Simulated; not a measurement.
# Residual resistivity of an alloy: Cu(111) with 4 layers of random Cu-Au, 2x2, part 2 of 2

Aim: the residual resistivity of a random alloy, from Cu(111) with 4 layers of random Cu-Au, 2x2 and longer regions.

unnamed code; plane-wave DFT, PBE, PAW files; ballistic transport by layer matching (Landauer), zero bias; PAW set soft_1.

So far. Step 3 (With 8 alloy layers): Over the solved energies the transmission per spin lies between 2.75 and 2.76, out of 3.21 channels of the lead on average (up to 3.21).

### 4. With 12 alloy layers

In 12 layers a share of 0.5 of the sites is given to Au at random. A fresh draw is used; the growth of the resistance with length is what counts.

System of this step: Cu(111) with 12 layers of random Cu-Au, 2x2. The cell holds 72 atoms: 48 Cu and 24 Au. Its edges and angles: a = 5.112 Å, b = 5.112 Å, c = 37.568 Å, α = 90.0°, β = 90.0°, γ = 120.0°. It derives from Cu. Regions: lead, 24 atoms (24 Cu); scattering region, 48 atoms (24 Cu and 24 Au). The structure is stacked along c, and the current runs across the ab planes.

input.yaml

```yaml
crystal:
  lattice:
    - [5.1123254594, 0.0, 0.0]
    - [-2.5561627297, 4.4274037203, 0.0]
    - [0.0, 0.0, 37.567766324]
  atoms:
    - { symbol: Cu, position: [0.0, 0.0, 0.0277777778] }
    - { symbol: Cu, position: [0.0, 0.5, 0.0277777778] }
    - { symbol: Cu, position: [0.5, 0.0, 0.0277777778] }
    - { symbol: Cu, position: [0.5, 0.5, 0.0277777778] }
    - { symbol: Cu, position: [0.1666666667, 0.3333333333, 0.0833333333] }
    - { symbol: Cu, position: [0.1666666667, 0.8333333333, 0.0833333333] }
    - { symbol: Cu, position: [0.6666666667, 0.3333333333, 0.0833333333] }
    - { symbol: Cu, position: [0.6666666667, 0.8333333333, 0.0833333333] }
    - { symbol: Cu, position: [0.3333333333, 0.1666666667, 0.1388888889] }
    - { symbol: Cu, position: [0.3333333333, 0.6666666667, 0.1388888889] }
    - { symbol: Cu, position: [0.8333333333, 0.1666666667, 0.1388888889] }
    - { symbol: Cu, position: [0.8333333333, 0.6666666667, 0.1388888889] }
    - { symbol: Cu, position: [0.0, 0.0, 0.1944444444] }
    - { symbol: Au, position: [0.0, 0.5, 0.1944444444] }
    - { symbol: Cu, position: [0.5, 0.0, 0.1944444444] }
    - { symbol: Cu, position: [0.5, 0.5, 0.1944444444] }
    - { symbol: Cu, position: [0.1666666667, 0.3333333333, 0.25] }
    - { symbol: Au, position: [0.1666666667, 0.8333333333, 0.25] }
    - { symbol: Cu, position: [0.6666666667, 0.3333333333, 0.25] }
    - { symbol: Au, position: [0.6666666667, 0.8333333333, 0.25] }
    - { symbol: Cu, position: [0.3333333333, 0.1666666667, 0.3055555556] }
    - { symbol: Cu, position: [0.3333333333, 0.6666666667, 0.3055555556] }
    - { symbol: Cu, position: [0.8333333333, 0.1666666667, 0.3055555556] }
    - { symbol: Au, position: [0.8333333333, 0.6666666667, 0.3055555556] }
    - { symbol: Au, position: [0.0, 0.0, 0.3611111111] }
    - { symbol: Au, position: [0.0, 0.5, 0.3611111111] }
    - { symbol: Cu, position: [0.5, 0.0, 0.3611111111] }
    - { symbol: Au, position: [0.5, 0.5, 0.3611111111] }
    - { symbol: Cu, position: [0.1666666667, 0.3333333333, 0.4166666667] }
    - { symbol: Au, position: [0.1666666667, 0.8333333333, 0.4166666667] }
    - { symbol: Au, position: [0.6666666667, 0.3333333333, 0.4166666667] }
    - { symbol: Cu, position: [0.6666666667, 0.8333333333, 0.4166666667] }
    - { symbol: Cu, position: [0.3333333333, 0.1666666667, 0.4722222222] }
    - { symbol: Au, position: [0.3333333333, 0.6666666667, 0.4722222222] }
    - { symbol: Cu, position: [0.8333333333, 0.1666666667, 0.4722222222] }
    - { symbol: Au, position: [0.8333333333, 0.6666666667, 0.4722222222] }
    - { symbol: Cu, position: [0.0, 0.0, 0.5277777778] }
    - { symbol: Au, position: [0.0, 0.5, 0.5277777778] }
    - { symbol: Au, position: [0.5, 0.0, 0.5277777778] }
    - { symbol: Au, position: [0.5, 0.5, 0.5277777778] }
    - { symbol: Cu, position: [0.1666666667, 0.3333333333, 0.5833333333] }
    - { symbol: Cu, position: [0.1666666667, 0.8333333333, 0.5833333333] }
    - { symbol: Cu, position: [0.6666666667, 0.3333333333, 0.5833333333] }
    - { symbol: Cu, position: [0.6666666667, 0.8333333333, 0.5833333333] }
    - { symbol: Cu, position: [0.3333333333, 0.1666666667, 0.6388888889] }
    - { symbol: Au, position: [0.3333333333, 0.6666666667, 0.6388888889] }
    - { symbol: Cu, position: [0.8333333333, 0.1666666667, 0.6388888889] }
    - { symbol: Cu, position: [0.8333333333, 0.6666666667, 0.6388888889] }
    - { symbol: Cu, position: [0.0, 0.0, 0.6944444444] }
    - { symbol: Au, position: [0.0, 0.5, 0.6944444444] }
    - { symbol: Au, position: [0.5, 0.0, 0.6944444444] }
    - { symbol: Cu, position: [0.5, 0.5, 0.6944444444] }
    - { symbol: Au, position: [0.1666666667, 0.3333333333, 0.75] }
    - { symbol: Au, position: [0.1666666667, 0.8333333333, 0.75] }
    - { symbol: Au, position: [0.6666666667, 0.3333333333, 0.75] }
    - { symbol: Cu, position: [0.6666666667, 0.8333333333, 0.75] }
    - { symbol: Au, position: [0.3333333333, 0.1666666667, 0.8055555556] }
    - { symbol: Au, position: [0.3333333333, 0.6666666667, 0.8055555556] }
    - { symbol: Au, position: [0.8333333333, 0.1666666667, 0.8055555556] }
    - { symbol: Au, position: [0.8333333333, 0.6666666667, 0.8055555556] }
    - { symbol: Cu, position: [0.0, 0.0, 0.8611111111] }
    - { symbol: Cu, position: [0.0, 0.5, 0.8611111111] }
    - { symbol: Cu, position: [0.5, 0.0, 0.8611111111] }
    - { symbol: Cu, position: [0.5, 0.5, 0.8611111111] }
    - { symbol: Cu, position: [0.1666666667, 0.3333333333, 0.9166666667] }
    - { symbol: Cu, position: [0.1666666667, 0.8333333333, 0.9166666667] }
    - { symbol: Cu, position: [0.6666666667, 0.3333333333, 0.9166666667] }
    - { symbol: Cu, position: [0.6666666667, 0.8333333333, 0.9166666667] }
    - { symbol: Cu, position: [0.3333333333, 0.1666666667, 0.9722222222] }
    - { symbol: Cu, position: [0.3333333333, 0.6666666667, 0.9722222222] }
    - { symbol: Cu, position: [0.8333333333, 0.1666666667, 0.9722222222] }
    - { symbol: Cu, position: [0.8333333333, 0.6666666667, 0.9722222222] }
kpoints:
  mp_grid: { grid: [5, 5, 1] }
hamiltonian:
  xc: pbe
  pseudopotentials: { kind: paw, paw: { folder: soft_1 } }
scf:
  occupations: { method: fermi_dirac, width: 0.1 }
output:
  transmission:
    leads: [[0, 4]]
    kmesh: [10, 10]
    e_range: [-0.05, 0.05]
    de: 0.05
  write_potential: true
  write_density: true
  volumetric_format: npy
```

On the command line:

```console
> dft run input.yaml --threads 4 --pin off --max-ram 15360MiB --backend cpu --events-out ev --progress --plain --runs-dir out
```

Numbers of over 12 decimals in the logs are rounded to 6 here.

The log of the run:

```text
[...]
Crystal: 72 atoms, lattice volume = 850.321 Å³
Basis set: ecut = 420 eV, 16727 PW (Γ)
Bands: 821, of which v1, the nominal top of the filled ones, is band 684 counted from 1 (683 counted from 0)
Symmetry: 1 space group operations
[...]
k-points: 13 of 25 (time reversal used)
[...]
SCF iter   1: F=—  HF=-633776.759771 eV  |F-HF|=—  |Δ(HF+E_count)|=         —  Δρ=2.38e-1  dr2=5.80e3  ethr=3.10e-3  ⟨swp⟩=4.1  Hψ=31845  notcnv=0  defer=295
[...]
SCF iter  21: F=-633606.184917 eV  HF=-633606.184917 eV  |F-HF|=2.36e-8  |Δ(HF+E_count)|=   4.89e-9  Δρ=5.75e-7  dr2=2.46e-8  ethr=7.31e-12  ⟨swp⟩=2.0  Hψ=19595  notcnv=0
SCF 1 converged in 21 iterations: F = -633606.184917 eV  dr2 = 2.46e-8
[...]
transmission: 298 of 2964 steps passed
transmission: 596 of 2964 steps passed
[...]
transmission: 2964 of 2964 steps passed
SCF converged after 21 iterations
Free energy (F): -633606.184917 eV
[...]
Internal energy: -633605.414182 eV  (E = F + TS)
E sigma→0 (E₀):  -633605.799549 eV
Entropy (-TS):   -0.770734 eV (-10.705 meV/atom)
Fermi energy:    21.905554 eV
[...]
--- Band table (eV; the first three rows and the last of 13) ---
  k-point 0: bands = [... 680 lower, 21.9160, 22.2445, 22.3424, 22.3555, 22.3666, 22.3891, 22.4072, 22.5099, ... 133 higher]
  k-point 1: bands = [... 680 lower, 21.5327, 21.7242, 21.7747, 21.8551, 21.9079, 21.9494, 21.9637, 21.9926, ... 133 higher]
  k-point 2: bands = [... 680 lower, 21.7622, 21.7835, 21.8293, 21.9100, 21.9979, 22.0183, 22.0791, 22.1589, ... 133 higher]
  k-point 12: bands = [... 680 lower, 21.1995, 21.4890, 21.5644, 21.9375, 21.9482, 22.2840, 22.3075, 22.5327, ... 133 higher]
--- Transmission ---
  basis      : 199 plane waves across, 57 finite elements along
  points     : 52, standing for a mesh of 10 x 10
[...]
channels       : 3.210000e0 a spin
[...]
junction   : crystal 0 to crystal 0, 0.70 to 36.18 Å
    transmission   : 2.603497e0 a spin
[...]
```

It took 41 min on 4 threads of Arm Neoverse V1, shared host; peak memory 8.8 GiB.

This step gave:

- free energy: -633606.1849 eV
- energy at zero smearing: -633605.7995 eV
- Fermi energy: 21.91 eV
- transmission per spin nearest the Fermi level: 2.603
- step of the lead's potential: 11.1 meV

Per spin. Transmission, zone mean against energy, zero at the Fermi level:

```
energy (eV)  transmission, zone mean
    -0.0500                     2.59
     0.0000                     2.60
     0.0500                     2.61
```

Over the solved energies the transmission per spin lies between 2.59 and 2.61, out of 3.21 channels of the lead on average (up to 3.21).

### 5. Resistance against length

This step: plane-wave DFT, PBE, PAW files; ballistic transport by layer matching (Landauer), zero bias; residual resistivity from the slope of the area resistance, atoms on the host's lattice; PAW set soft_1.

This step gave:

```yaml
resistivity: 5.848 µΩ cm
intercept: 0.06131 fΩ m²
scatter_about_the_fit: 0.006540 fΩ m²
```

Resistance, by row:

```
run  length (Å)      T  channels N  RA (fΩ m²)
 n4       8.348  2.851        3.21      0.1148
 n8        16.7  2.757        3.21      0.1497
n12       25.05  2.603        3.21      0.2124
```

Area resistance against length of the alloy:

```
length of the alloy (Å)  area resistance (fΩ m²)
                   8.35                    0.115
                  16.70                    0.150
                  25.05                    0.212
```

The area resistance goes from 0.11 to 0.21 fΩ m² between 8.3 and 25.0 Å, a slope of 5.8 µΩ cm.

By hand from the end points: (0.2124 − 0.1148) fΩ m² / (25.05 − 8.35) Å = 5.8 µΩ cm, since 1 fΩ m² per Å is 1000 µΩ cm.

### 6. Results

```json
{"resistivity from the slope": "5.85 µΩ cm", "area resistance over 8.35 Å": "0.115 fΩ m²", "area resistance over 16.7 Å": "0.150 fΩ m²", "area resistance over 25.0 Å": "0.212 fΩ m²"}
```

**Reading.** The slope gives 5.8 µΩ cm. The points scatter by 0.0065 fΩ m² about the line, with one random draw a length in a 2x2 cell, so the slope is a rough value. Read with a model of isotropic scattering on a spherical Fermi surface and the lead's 1.1×10¹⁵ S/m², this slope means a mean free path near 135 Å (a rough figure, since the alloy's own channel count differs); over these lengths the model's slope is 1.16 times its bulk resistivity, which would be 5.1 µΩ cm. The atoms sit on the host's lattice, so scattering by size misfit is left out. Spin-orbit coupling is left out, which matters for Au.

[Logs are printed without paths, hosts, clocks, repeated set-up lines and the standing remarks that a program may print on its own settings, such as how far it seeks lower states.]

[Hosts, paths, dates, database ids (printed as entryN), source tags and the programs' standing remarks are cut or masked in the printed files.]
